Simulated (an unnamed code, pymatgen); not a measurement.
## Simulating diffraction from Mg2CoS4

Aim: the powder lines of Mg2CoS4, from the structure by a short script. The structure is made up (other elements in a known structure type) and was relaxed with DFT (PBE) in that symmetry; it need not be stable.

Library: pymatgen 2026.9.24; kinematic powder X-ray diffraction, neutral independent atoms without anomalous dispersion, Lorentz-polarisation factor of an unpolarised beam without monochromator.

## Run 1: X-rays of λ = 0.4592 Å

File sample.cif:

```cif
data_sample
_cell_length_a 11.58665
_cell_length_b 3.62814
_cell_length_c 6.39629
_cell_angle_alpha 90.0000
_cell_angle_beta 117.4652
_cell_angle_gamma 90.0000
_space_group_name_H-M_alt 'C2/m'
_space_group_IT_number 12
loop_
_space_group_symop_operation_xyz
  'x,y,z'
  '-x,-y,-z'
  '-x,y,-z'
  'x,-y,z'
  'x+1/2,y+1/2,z'
  '-x+1/2,-y+1/2,-z'
  '-x+1/2,y+1/2,-z'
  'x+1/2,-y+1/2,z'
loop_
_atom_site_label
_atom_site_type_symbol
_atom_site_fract_x
_atom_site_fract_y
_atom_site_fract_z
_atom_site_occupancy
  Co1 Co 0.000000 0.000000 0.000000 1
  S1 S 0.63020 0.000000 0.99923 1
  S2 S 0.90468 0.000000 0.60329 1
  Mg1 Mg 0.70495 0.000000 0.68313 1
```

Contents of run.py:

```python
from pymatgen.analysis.diffraction.xrd import XRDCalculator
from pymatgen.core import Structure

s = Structure.from_file("sample.cif")
print(s.composition.formula, "|", len(s), "sites | density %.3f g/cm^3" % s.density)
calc = XRDCalculator(wavelength=0.4592, debye_waller_factors={"Co": 1.33, "S": 1.28, "Mg": 1.71})
pat = calc.get_pattern(s, two_theta_range=(1, 14))
from math import pi
print("  2theta        Q        d        I  hkl")
for tt, d, i, hkls in zip(pat.x, pat.d_hkls, pat.y, pat.hkls):
    if i >= 0.1:
        print(f"{tt:8.3f} {2 * pi / d:8.4f} {d:8.4f} {i:8.2f}  " + " ".join("(" + " ".join(map(str, h["hkl"])) + ")x%d" % h["multiplicity"] for h in hkls))
```

```console
$ python run.py
```

```text
Mg4 Co2 S8 | 14 sites | density 3.282 g/cm^3
  2theta        Q        d        I  hkl
   4.637   1.1071   5.6754    66.88  (0 0 1)x2
   5.081   1.2131   5.1797    84.53  (2 0 -1)x2
   5.120   1.2223   5.1404    26.82  (2 0 0)x2
   7.696   1.8365   3.4213    42.67  (1 1 0)x4
   8.277   1.9749   3.1815    14.36  (2 0 -2)x2
   8.349   1.9920   3.1542     9.49  (2 0 1)x2
   8.355   1.9935   3.1518    21.06  (1 1 -1)x4
   9.093   2.1692   2.8965    37.80  (4 0 -1)x2
   9.282   2.2142   2.8377    49.82  (0 0 2)x2
   9.580   2.2853   2.7494    56.20  (1 1 1)x4
  10.022   2.3904   2.6285    87.58  (3 1 -1)x4
  10.172   2.4261   2.5898    35.06  (4 0 -2)x2
  10.250   2.4446   2.5702     2.65  (4 0 0)x2
  10.576   2.5221   2.4913   100.00  (3 1 0)x4
  11.118   2.6509   2.3702     4.06  (1 1 -2)x4
  11.501   2.7420   2.2914     9.46  (3 1 -2)x4
  12.432   2.9632   2.1204    13.09  (2 0 -3)x2
  12.512   2.9821   2.1069    27.72  (2 0 2)x2
  12.906   3.0755   2.0430    29.47  (3 1 1)x4
  12.946   3.0851   2.0366     1.17  (4 0 -3)x2
  12.950   3.0860   2.0360    36.75  (1 1 2)x4
  13.069   3.1142   2.0176     2.34  (4 0 1)x2
  13.563   3.2314   1.9444    83.31  (5 1 -1)x4
  13.833   3.2954   1.9066    16.73  (6 0 -2)x2
  13.876   3.3057   1.9007     3.55  (6 0 -1)x2
  13.921   3.3164   1.8946    23.03  (5 1 -2)x4
  13.942   3.3213   1.8918    44.44  (0 0 3)x2
```

Time and hardware: 1.2 s on 4 threads of Arm Neoverse V2 (shared host), peak memory 0.2 GiB.

27 lines are printed; the strongest is 310 at 10.58° (d = 2.491 Å).

## Run 2: X-rays of λ = 0.4592 Å

Changes to sample.cif:

```diff
@@ -29 +29 @@
-  S2 S 0.90468 0.000000 0.60329 1
+  S2 S 0.90394 0.000000 0.61009 1
```

```console
$ python run.py
```

```text
Mg4 Co2 S8 | 14 sites | density 3.282 g/cm^3
  2theta        Q        d        I  hkl
   4.637   1.1071   5.6754    72.53  (0 0 1)x2
   5.081   1.2131   5.1797    94.69  (2 0 -1)x2
   5.120   1.2223   5.1404    26.32  (2 0 0)x2
   7.696   1.8365   3.4213    42.96  (1 1 0)x4
   8.277   1.9749   3.1815    12.59  (2 0 -2)x2
   8.349   1.9920   3.1542     9.11  (2 0 1)x2
   8.355   1.9935   3.1518    24.34  (1 1 -1)x4
   9.093   2.1692   2.8965    38.51  (4 0 -1)x2
   9.282   2.2142   2.8377    45.64  (0 0 2)x2
   9.580   2.2853   2.7494    56.72  (1 1 1)x4
  10.022   2.3904   2.6285    92.25  (3 1 -1)x4
  10.172   2.4261   2.5898    33.00  (4 0 -2)x2
  10.250   2.4446   2.5702     2.83  (4 0 0)x2
  10.576   2.5221   2.4913   100.00  (3 1 0)x4
  11.118   2.6509   2.3702     5.78  (1 1 -2)x4
  11.501   2.7420   2.2914     9.59  (3 1 -2)x4
  12.432   2.9632   2.1204    13.07  (2 0 -3)x2
  12.512   2.9821   2.1069    27.79  (2 0 2)x2
  12.906   3.0755   2.0430    28.87  (3 1 1)x4
  12.946   3.0851   2.0366     0.55  (4 0 -3)x2
  12.950   3.0860   2.0360    34.96  (1 1 2)x4
  13.069   3.1142   2.0176     2.55  (4 0 1)x2
  13.563   3.2314   1.9444    82.43  (5 1 -1)x4
  13.833   3.2954   1.9066    19.00  (6 0 -2)x2
  13.876   3.3057   1.9007     3.09  (6 0 -1)x2
  13.921   3.3164   1.8946    26.44  (5 1 -2)x4
  13.942   3.3213   1.8918    48.46  (0 0 3)x2
```

It took 1.2 s on 4 threads of Arm Neoverse V2, with other jobs on the host, peak memory 0.2 GiB.

27 lines are printed; the strongest is 310 at 10.58° (d = 2.491 Å), with the S site 3 moved along a free direction, symmetry kept, shift (Å) = 0.048.

## Run 3: X-rays of λ = 0.4592 Å

Changes to sample.cif:

```diff
@@ -29 +29 @@
-  S2 S 0.90394 0.000000 0.61009 1
+  S2 S 0.90321 0.000000 0.61690 1
```

```console
$ python run.py
```

```text
Mg4 Co2 S8 | 14 sites | density 3.282 g/cm^3
  2theta        Q        d        I  hkl
   4.637   1.1071   5.6754    74.74  (0 0 1)x2
   5.081   1.2131   5.1797   100.00  (2 0 -1)x2
   5.120   1.2223   5.1404    24.51  (2 0 0)x2
   7.696   1.8365   3.4213    41.05  (1 1 0)x4
   8.277   1.9749   3.1815    10.60  (2 0 -2)x2
   8.349   1.9920   3.1542     8.31  (2 0 1)x2
   8.355   1.9935   3.1518    26.53  (1 1 -1)x4
   9.093   2.1692   2.8965    37.05  (4 0 -1)x2
   9.282   2.2142   2.8377    39.39  (0 0 2)x2
   9.580   2.2853   2.7494    54.21  (1 1 1)x4
  10.022   2.3904   2.6285    91.90  (3 1 -1)x4
  10.172   2.4261   2.5898    29.07  (4 0 -2)x2
  10.250   2.4446   2.5702     2.87  (4 0 0)x2
  10.576   2.5221   2.4913    94.92  (3 1 0)x4
  11.118   2.6509   2.3702     7.35  (1 1 -2)x4
  11.501   2.7420   2.2914     9.48  (3 1 -2)x4
  12.432   2.9632   2.1204    12.05  (2 0 -3)x2
  12.512   2.9821   2.1069    26.30  (2 0 2)x2
  12.906   3.0755   2.0430    26.83  (3 1 1)x4
  12.946   3.0851   2.0366     0.14  (4 0 -3)x2
  12.950   3.0860   2.0360    31.32  (1 1 2)x4
  13.069   3.1142   2.0176     2.63  (4 0 1)x2
  13.563   3.2314   1.9444    77.19  (5 1 -1)x4
  13.833   3.2954   1.9066    20.28  (6 0 -2)x2
  13.876   3.3057   1.9007     2.50  (6 0 -1)x2
  13.921   3.3164   1.8946    28.71  (5 1 -2)x4
  13.942   3.3213   1.8918    49.79  (0 0 3)x2
```

Run time: 1.3 s on 4 threads of Arm Neoverse V2 (shared host), peak memory 0.2 GiB.

27 lines are printed; the strongest is 2 0 -1 at 5.08° (d = 5.180 Å), with the S site 3 moved along a free direction, symmetry kept, shift (Å) = 0.0961.

## Run 4: X-rays of λ = 0.4592 Å

Changes to sample.cif:

```diff
@@ -29 +29 @@
-  S2 S 0.90321 0.000000 0.61690 1
+  S2 S 0.90173 0.000000 0.63050 1
```

```console
$ python run.py
```

```text
Mg4 Co2 S8 | 14 sites | density 3.282 g/cm^3
  2theta        Q        d        I  hkl
   4.637   1.1071   5.6754    72.56  (0 0 1)x2
   5.081   1.2131   5.1797   100.00  (2 0 -1)x2
   5.120   1.2223   5.1404    19.34  (2 0 0)x2
   7.696   1.8365   3.4213    34.19  (1 1 0)x4
   8.277   1.9749   3.1815     7.24  (2 0 -2)x2
   8.349   1.9920   3.1542     6.34  (2 0 1)x2
   8.355   1.9935   3.1518    28.24  (1 1 -1)x4
   9.093   2.1692   2.8965    30.79  (4 0 -1)x2
   9.282   2.2142   2.8377    26.20  (0 0 2)x2
   9.580   2.2853   2.7494    44.87  (1 1 1)x4
  10.022   2.3904   2.6285    82.36  (3 1 -1)x4
  10.172   2.4261   2.5898    19.66  (4 0 -2)x2
  10.250   2.4446   2.5702     2.66  (4 0 0)x2
  10.576   2.5221   2.4913    77.98  (3 1 0)x4
  11.118   2.6509   2.3702     9.55  (1 1 -2)x4
  11.501   2.7420   2.2914     9.10  (3 1 -2)x4
  12.432   2.9632   2.1204     8.56  (2 0 -3)x2
  12.512   2.9821   2.1069    21.11  (2 0 2)x2
  12.906   3.0755   2.0430    21.15  (3 1 1)x4
  12.950   3.0860   2.0360    22.38  (1 1 2)x4
  13.069   3.1142   2.0176     2.55  (4 0 1)x2
  13.563   3.2314   1.9444    61.21  (5 1 -1)x4
  13.833   3.2954   1.9066    20.47  (6 0 -2)x2
  13.876   3.3057   1.9007     1.40  (6 0 -1)x2
  13.921   3.3164   1.8946    30.47  (5 1 -2)x4
  13.942   3.3213   1.8918    46.82  (0 0 3)x2
```

It took 1.3 s on 4 threads of Arm Neoverse V2, on a shared host, peak memory 0.2 GiB.

26 lines are printed; the strongest is 2 0 -1 at 5.08° (d = 5.180 Å), with the S site 3 moved along a free direction, symmetry kept, shift (Å) = 0.1922.

**Reading.** The cell of run 1 is monoclinic, C2/m. All indices obey h+k=2n, so the lattice is C-centred (C). The space group sets no further condition on zones or rows. Absences alone leave C2, Cm and C2/m; intensities must choose among them.

[Logs are printed without paths, hosts, clocks, repeated set-up lines and the standing remarks that a program may print on its own settings, such as how far it seeks lower states.]

[A formula made up here can match a known compound.]
